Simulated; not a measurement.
**Changed inputs in constrained RPA: CrI2 (1T sheet)**

Aim: hold the target of a cRPA run on CrI2 (1T sheet) and move one thing at a time.

Main program and level: unnamed code; constrained RPA on PBE, plane waves, PAW.

## Step 1: Starting point

The cell holds 3 atoms: 1 Cr and 2 I. Its edges and angles: a = 3.847 Å, b = 3.847 Å, c = 30.583 Å, α = 90.0°, β = 90.0°, γ = 120.0°. Vacuum lies along c.

The structure was relaxed with PBE. The structure was generated from a model, not taken from a measurement. The runs that relaxed it are not among those shown. The program's search for lower electronic states was switched off, so nothing shows that the state found is the lowest. Spin-orbit coupling is left out unless a step names it. The default PAW set here is soft_2. Its files were made with PBE. The Coulomb interaction is cut off across the vacuum.

## Step 2: Base: Cr t2g, bands v2 to c1, 6×6×1 mesh, medium accuracy

Constrained RPA screens the interaction with every transition except those inside the target bands, which a later many-body model would treat itself.

File input.yaml:

```yaml
crystal:
  lattice:
    - [0.0, 2.72005623, 2.72005623]
    - [2.72005623, -2.72005623, 0.0]
    - [17.65698339, 17.65698339, -17.65698339]
  atoms:
    - { symbol: Cr, position: [0.0, 0.0, 0.3170311585] }
    - { symbol: I, position: [0.3333333333, 0.6666666667, 0.3681783077] }
    - { symbol: I, position: [0.6666666667, 0.3333333333, 0.2658840092] }
  periodic: [true, true, false]
kpoints:
  mp_grid: { grid: [6, 6, 1] }
hamiltonian:
  xc: pbe
scf:
  occupations: { method: gaussian, width: 0.08 }
  n_extra_bands: 19
  max_iter: 150
  lower_state_search: "off"
output:
  crpa:
    kmesh: [6, 6, 1]
    target_bands: [v2, c1]
    projections: [{ species: Cr, l: d, shell: 3, orbitals: [dxz, dyz, dxy] }]
  local_orbitals:
    kmesh: [12, 12, 1]
    orbitals: [{ species: Cr, l: d, shell: 3, orbitals: [dxz, dyz, dxy] }]
    window: { bands: [v2, c1] }
    seedname: lo
```

Started as:

```bash
$ dft run input.yaml --threads 4 --pin off --max-ram 14745MiB --backend cpu --events-out ev --progress --plain --runs-dir out
```

Numbers of over 12 decimals in the logs are rounded to 6 here.

What it wrote:

```text
scf.n_extra_bands = 19 over 24 filled bands (N_el = 48.0): the run solves 43 bands
Engine: dft, aarch64-unknown-linux-gnu
Pseudopotentials: kind: paw
Pseudopotential: Cr, paw, valence charge 14, recommended cutoff 420 eV (normal), Cr.paw
Pseudopotential: I, paw, valence charge 17, recommended cutoff 420 eV (normal), I.paw
Functional definition: PBE
  parameter kappa = 0.804
  parameter beta = 0.066725
  exchange = pbe_x(kappa = kappa, mu = beta*pi^2/3)
  correlation = pbe_c(beta = beta)
Crystal: 3 atoms, lattice volume = 391.916 Å³
Basis set: ecut = 420 eV, 7615 PW (Γ)
Bands: 43, of which v1, the nominal top of the filled ones, is band 24 counted from 1 (23 counted from 0)
Symmetry: 12 space group operations
Space group: P-3m1 (ITA 164), of the structure as read, at distance tolerance 7.3e-5 Å
k-points: 7 of 36
Non-local potential: Cr, projectors of the file, l = 0: 3, l = 1: 2, l = 2: 3, l = 3: 1
Non-local potential: I, projectors of the file, l = 0: 2, l = 1: 2, l = 2: 2, l = 3: 2
PAW form: soft (Blöchl's): semilocal exchange-correlation on the pseudo side does not see the compensation charge
PAW one-centre angular grid: Cr, 590 points (default); XC on 64 Gauss nodes
PAW one-centre angular grid: I, 590 points (default); XC on 64 Gauss nodes
Initial density: superposition of atomic densities (neutral atoms: chi_scale 0, normalization atom), corrected by the library's trained network
Initial wavefunctions: pseudopotential atomic-orbital guess
Functional: x = pbe(κ = 0.804, μ = 0.219515), c = pbe(β = 0.066725)
SCF iter   1: F=—  HF=-18402.865674 eV  |F-HF|=—  |Δ(HF+E_count)|=         —  Δρ=4.70e-3  dr2=3.78e-2  ethr=1.77e-3  ⟨swp⟩=11.1  Hψ=1992  notcnv=0  defer=58
preconditioner: auto → LDOS  [metal: Δε(μ)=0.021 eV  Ē_g=11.206 eV  σ=0.080 eV  W_gap=0.15  n_scr=36 (ndim 8)  ℏωp=8.4 eV  f_vac=0.767  D(μ)=14.82/eV (n_scr^D=126)  β→1.0]
SCF iter   2: F=—  HF=-18402.940124 eV  |F-HF|=—  |Δ(HF+E_count)|=   7.44e-2  Δρ=1.37e-2  dr2=2.79e-1  ethr=7.88e-5  ⟨swp⟩=3.0  Hψ=644  notcnv=0  defer=89
SCF iter   3: F=—  HF=-18402.861446 eV  |F-HF|=—  |Δ(HF+E_count)|=   7.87e-2  Δρ=5.37e-4  dr2=5.18e-4  ethr=7.88e-5  ⟨swp⟩=2.6  Hψ=428  notcnv=0  defer=89
SCF iter   4: F=—  HF=-18402.861197 eV  |F-HF|=—  |Δ(HF+E_count)|=   2.48e-4  Δρ=2.95e-4  dr2=1.97e-4  ethr=1.08e-6  ⟨swp⟩=4.0  Hψ=539  notcnv=0  defer=89
SCF iter   5: F=—  HF=-18402.861147 eV  |F-HF|=—  |Δ(HF+E_count)|=   5.01e-5  Δρ=8.62e-5  dr2=1.40e-5  ethr=4.10e-7  ⟨swp⟩=3.7  Hψ=491  notcnv=0  defer=89
SCF iter   6: F=—  HF=-18402.861149 eV  |F-HF|=—  |Δ(HF+E_count)|=   1.37e-6  Δρ=3.20e-5  dr2=3.32e-6  ethr=2.91e-8  ⟨swp⟩=2.0  Hψ=357  notcnv=0  defer=89
SCF iter   7: F=—  HF=-18402.861149 eV  |F-HF|=—  |Δ(HF+E_count)|=   1.90e-8  Δρ=1.49e-5  dr2=1.11e-6  ethr=6.92e-9  ⟨swp⟩=2.7  Hψ=297  notcnv=0  defer=89
SCF iter   8: F=—  HF=-18402.861149 eV  |F-HF|=—  |Δ(HF+E_count)|=   7.55e-8  Δρ=1.05e-5  dr2=4.67e-7  ethr=2.31e-9  ⟨swp⟩=3.0  Hψ=437  notcnv=0  defer=89
SCF iter   9: F=—  HF=-18402.861149 eV  |F-HF|=—  |Δ(HF+E_count)|=   3.35e-8  Δρ=6.51e-6  dr2=1.19e-7  ethr=9.72e-10  ⟨swp⟩=2.4  Hψ=267  notcnv=0  defer=89
SCF iter  10: F=-18402.861149 eV  HF=-18402.861149 eV  |F-HF|=6.34e-9  |Δ(HF+E_count)|=   3.19e-8  Δρ=1.09e-6  dr2=3.58e-9  ethr=2.08e-10  ⟨swp⟩=20.7  Hψ=2294  notcnv=0
SCF 1 converged in 10 iterations: F = -18402.861149 eV  dr2 = 3.58e-9
[...]
NSCF: frozen V_eff on 22 k-points
NSCF: frozen V_eff on 7 k-points
[...]
cRPA screening: q 1/36
cRPA screening: q 2/36
cRPA screening: q 8/36 (q-point 3)
cRPA screening: q 14/36 (q-point 4)
cRPA screening: q 17/36 (q-point 8)
cRPA screening: q 23/36 (q-point 9)
cRPA screening: q 35/36 (q-point 15)
SCF converged after 10 iterations
Free energy (F): -18402.861149 eV
Harris-Foulkes:  -18402.861149 eV  (|F-HF|=6.34e-9)
Internal energy: -18402.808917 eV  (E = F + TS)
E sigma→0 (E₀):  -18402.835033 eV
Entropy (-TS):   -0.052232 eV (-17.411 meV/atom)
Fermi energy:    -3.953581 eV
--- Per-component energies (eV) ---
  E_band       = -1619.522804
  E_kinetic    = 721.357578
  E_local      = -103232.643699  (includes V_loc(G=0)·N_el)
  E_nonlocal   = -98.556145
  E_hartree    = 51249.961171
  E_xc         = -393.947036
  E_vxc        = -432.956489  (∫ρ·V_xc dr)
  E_paw        = -10830.325607  (= ΣΔE_a)
  E_vpaw       = -1076.640020  (= ΣTr[D̂ρ^β])
  E_aug_tail   = 0.000328  (compensation charges beyond the density's cutoff)
  E_ewald      = 44181.344493
  E_smearing   = -0.052232  (= −TS)
  E_closure    = 0.000000  (closes the sum)
  Σ components = -18402.861149   (vs F -18402.861149, Δ=0.00e0)
--- Band table (eV; the first three rows and the last of 7) ---
  k-point 0: bands = [... 20 lower, -5.6755, -5.6755, -4.5223, -4.5223, -4.3017, -2.5348, -2.5348, -0.9660, ... 15 higher]
  k-point 1: bands = [... 20 lower, -6.6360, -6.2442, -4.5445, -4.1397, -3.9901, -3.1163, -2.7083, -0.4041, ... 15 higher]
  k-point 2: bands = [... 20 lower, -7.0252, -6.9225, -4.7579, -3.9661, -3.8398, -2.8815, -2.7227, -0.5698, ... 15 higher]
  k-point 6: bands = [... 20 lower, -7.5691, -7.5691, -4.2484, -3.9245, -3.9245, -2.9818, -2.9818, 0.0496, ... 15 higher]
  the weakly bound empty levels are not read free of the cell's end (no_gap_told)
--- cRPA (band scheme, projected local orbitals): target bands 23..25 (1-based), 3 Wannier function(s), 6×6×1 mesh, 50 bands' worth read of 55 solved, ecut_chi 136.0 eV, v(q+G=0) probe_charge, pair densities all_electron ---
  χ-basis size per q: N_G = 1386..1439
  window electrons = 4.0000, filled by tetrahedron_uncorrected; constrained ε̄⁻¹(q = 0, 0) head = 0.551668; min gauge Gram eig = 0.8069
  Kanamori averages over each shell's own Wannier functions (sites counted from 0, functions from 1):
    Site 0, 3D, 3 of 5 d orbitals (Wannier functions 1, 2, 3; wannier90's mr 2, 3, 5):
      screened: U = 2.7708 eV, U' = 1.9747 eV, J = 0.3756 eV
      screened, to within: U = 3.7e-3 eV, U' = 3.7e-3 eV, J = 6.4e-4 eV
      bare: V = 15.8342 eV, V' = 14.6999 eV, J = 0.5520 eV
  Hermiticity witness max|P − P†| over intra, direct and exchange elements: 1.42e-14 eV (screened), 2.67e-17 eV (bare)
  Reality witness max|Im| over intra, direct and exchange elements: 8.50e-17 eV (screened), 5.07e-17 eV (bare)
```

The job ended after 5.6 min (4 threads of Arm Neoverse V1, shared host; peak memory 2.1 GiB; 22 min of CPU time).

This step gave:

* U: 2.771 eV
* U prime (inter-orbital): 1.975 eV
* J: 0.3756 eV
* bare V: 15.83 eV
* bare J: 0.5520 eV
* stated bound on U: 0.003690 eV
* U over bare V: 0.1750
* electrons in the window: 4.000
* head of the constrained inverse dielectric matrix: 0.5517
* least eigenvalue of the projection's overlap: 0.8069
* target functions: 3
* bands in the sums: 50
* r.m.s. miss of the model bands: 0.001238 eV
* width of the target bands: 1.010 eV
* weight of the projected orbitals in the window: 0.9091

On the Cr t2g shell, screening brings the on-site interaction from 15.8 eV down to U = 2.77 eV.

## Step 3: Changed: 3×3×1 mesh

input.yaml: that of step 2 with these lines changed.

```diff
@@ -21,9 +21,4 @@
   crpa:
-    kmesh: [6, 6, 1]
+    kmesh: [3, 3, 1]
     target_bands: [v2, c1]
     projections: [{ species: Cr, l: d, shell: 3, orbitals: [dxz, dyz, dxy] }]
-  local_orbitals:
-    kmesh: [12, 12, 1]
-    orbitals: [{ species: Cr, l: d, shell: 3, orbitals: [dxz, dyz, dxy] }]
-    window: { bands: [v2, c1] }
-    seedname: lo
```

What it wrote:

```text
[...]
Crystal: 3 atoms, lattice volume = 391.916 Å³
Basis set: ecut = 420 eV, 7615 PW (Γ)
Bands: 43, of which v1, the nominal top of the filled ones, is band 24 counted from 1 (23 counted from 0)
Symmetry: 12 space group operations
[...]
k-points: 7 of 36
[...]
SCF iter   1: F=—  HF=-18402.865674 eV  |F-HF|=—  |Δ(HF+E_count)|=         —  Δρ=4.70e-3  dr2=3.78e-2  ethr=1.77e-3  ⟨swp⟩=11.1  Hψ=1992  notcnv=0  defer=58
[...]
SCF iter  10: F=-18402.861149 eV  HF=-18402.861149 eV  |F-HF|=6.34e-9  |Δ(HF+E_count)|=   3.19e-8  Δρ=1.09e-6  dr2=3.58e-9  ethr=2.08e-10  ⟨swp⟩=20.7  Hψ=2294  notcnv=0
SCF 1 converged in 10 iterations: F = -18402.861149 eV  dr2 = 3.58e-9
[...]
NSCF: frozen V_eff on 3 k-points
[...]
cRPA screening: q 1/9
cRPA screening: q 2/9
cRPA screening: q 8/9 (q-point 5)
SCF converged after 10 iterations
Free energy (F): -18402.861149 eV
[...]
Internal energy: -18402.808917 eV  (E = F + TS)
E sigma→0 (E₀):  -18402.835033 eV
Entropy (-TS):   -0.052232 eV (-17.411 meV/atom)
Fermi energy:    -3.953581 eV
[...]
--- Band table (eV; the first three rows and the last of 7) ---
  k-point 0: bands = [... 20 lower, -5.6755, -5.6755, -4.5223, -4.5223, -4.3017, -2.5348, -2.5348, -0.9660, ... 15 higher]
  k-point 1: bands = [... 20 lower, -6.6360, -6.2442, -4.5445, -4.1397, -3.9901, -3.1163, -2.7083, -0.4041, ... 15 higher]
  k-point 2: bands = [... 20 lower, -7.0252, -6.9225, -4.7579, -3.9661, -3.8398, -2.8815, -2.7227, -0.5698, ... 15 higher]
  k-point 6: bands = [... 20 lower, -7.5691, -7.5691, -4.2484, -3.9245, -3.9245, -2.9818, -2.9818, 0.0496, ... 15 higher]
  the weakly bound empty levels are not read free of the cell's end (no_gap_told)
[...]
χ-basis size per q: N_G = 1386..1439
[...]
Site 0, 3D, 3 of 5 d orbitals (Wannier functions 1, 2, 3; wannier90's mr 2, 3, 5):
      screened: U = 3.0617 eV, U' = 2.2403 eV, J = 0.3888 eV
      screened, to within: U = 4.9e-3 eV, U' = 4.9e-3 eV, J = 7.3e-4 eV
      bare: V = 16.1734 eV, V' = 15.0198 eV, J = 0.5625 eV
[...]
```

The job ended after 81 s (4 threads; peak memory 1.9 GiB; 5.1 min of CPU time).

This step gave:

| Property | Result |
| --- | --- |
| U | 3.062 eV |
| U prime (inter-orbital) | 2.240 eV |
| J | 0.3888 eV |
| bare V | 16.17 eV |
| bare J | 0.5625 eV |
| stated bound on U | 0.004849 eV |
| U over bare V | 0.1893 |
| electrons in the window | 4.000 |
| head of the constrained inverse dielectric matrix | 0.5544 |
| least eigenvalue of the projection's overlap | 0.8634 |
| target functions | 3 |
| bands in the sums | 50 |
| width of the target bands | 1.010 eV |
| weight of the projected orbitals in the window | 0.9091 |

On the Cr t2g shell, screening brings the on-site interaction from 16.2 eV down to U = 3.06 eV.

## Step 4: Changed: sums over states on smooth products

input.yaml: that of step 3 with these lines changed.

```diff
@@ -21,4 +21,8 @@
   crpa:
-    kmesh: [3, 3, 1]
+    kmesh: [6, 6, 1]
     target_bands: [v2, c1]
     projections: [{ species: Cr, l: d, shell: 3, orbitals: [dxz, dyz, dxy] }]
+    accuracy: sum_over_states
+    pair_densities: pseudo
+    n_empty_bands: 48
+    ecut_chi: 136
```

What it wrote:

```text
[...]
Crystal: 3 atoms, lattice volume = 391.916 Å³
Basis set: ecut = 420 eV, 7615 PW (Γ)
Bands: 43, of which v1, the nominal top of the filled ones, is band 24 counted from 1 (23 counted from 0)
Symmetry: 12 space group operations
[...]
k-points: 7 of 36
[...]
χ-basis size per q: N_G = 1386..1439
[...]
U and J over all bands: no bound (output.crpa.accuracy: sum_over_states); those below are of the sums over the bands read on the sphere of ecut_chi alone
[...]
Site 0, 3D, 3 of 5 d orbitals (Wannier functions 1, 2, 3; wannier90's mr 2, 3, 5):
      screened: U = 2.9556 eV, U' = 1.9480 eV, J = 0.4622 eV
      bare: V = 15.8342 eV, V' = 14.6999 eV, J = 0.5520 eV
[...]
[key lines of the parts left out:]
SCF converged after 10 iterations
Free energy (F): -18402.861149 eV
Fermi energy:    -3.953581 eV
```

Elapsed: 24 s, on 4 threads; peak memory 0.93 GiB; 89 s of CPU time.

This variant gives U = 2.96 eV against 2.77 eV. It is a finite sum over empty states with no bound on its error and stays out of the table below.

## Step 5: Changed: accuracy low

input.yaml: that of step 4 with these lines changed.

```diff
@@ -24,5 +24,2 @@
     projections: [{ species: Cr, l: d, shell: 3, orbitals: [dxz, dyz, dxy] }]
-    accuracy: sum_over_states
-    pair_densities: pseudo
-    n_empty_bands: 48
-    ecut_chi: 136
+    accuracy: low
```

What it wrote:

```text
[...]
Crystal: 3 atoms, lattice volume = 391.916 Å³
Basis set: ecut = 420 eV, 7615 PW (Γ)
Bands: 43, of which v1, the nominal top of the filled ones, is band 24 counted from 1 (23 counted from 0)
Symmetry: 12 space group operations
[...]
k-points: 7 of 36
[...]
the weakly bound empty levels are not read free of the cell's end (no_gap_told)
[...]
χ-basis size per q: N_G = 1386..1439
[...]
Site 0, 3D, 3 of 5 d orbitals (Wannier functions 1, 2, 3; wannier90's mr 2, 3, 5):
      screened: U = 2.7695 eV, U' = 1.9739 eV, J = 0.3753 eV
      screened, to within: U = 5.1e-2 eV, U' = 5.1e-2 eV, J = 9.9e-3 eV
      bare: V = 15.8342 eV, V' = 14.6999 eV, J = 0.5520 eV
[...]
[key lines of the parts left out:]
SCF converged after 10 iterations
Free energy (F): -18402.861149 eV
Fermi energy:    -3.953581 eV
```

The job ended after 3.6 min (4 threads; peak memory 2 GiB; 14 min of CPU time).

This step gave:

```
U                                                 : 2.769 eV
U prime (inter-orbital)                           : 1.974 eV
J                                                 : 0.3753 eV
bare V                                            : 15.83 eV
bare J                                            : 0.5520 eV
stated bound on U                                 : 0.05005 eV
U over bare V                                     : 0.1749
electrons in the window                           : 4.000
head of the constrained inverse dielectric matrix : 0.5516
least eigenvalue of the projection's overlap      : 0.8069
target functions                                  : 3
bands in the sums                                 : 50
width of the target bands                         : 1.010 eV
weight of the projected orbitals in the window    : 0.9091
```

On the Cr t2g shell, screening brings the on-site interaction from 15.8 eV down to U = 2.77 eV.

[end of part 1 of 2]

[Paths, hosts, dates, memory and timing lines, banners, echoed tables and standing remarks are left out of the program output.]

[Logs are printed without paths, hosts, clocks, repeated set-up lines and the standing remarks that a program may print on its own settings, such as how far it seeks lower states.]

[Runs of the session that timed out or met a known fault of the program may be left out.]

[Hosts, paths, dates, database ids (printed as entryN), source tags and the programs' standing remarks are cut or masked in the printed files.]
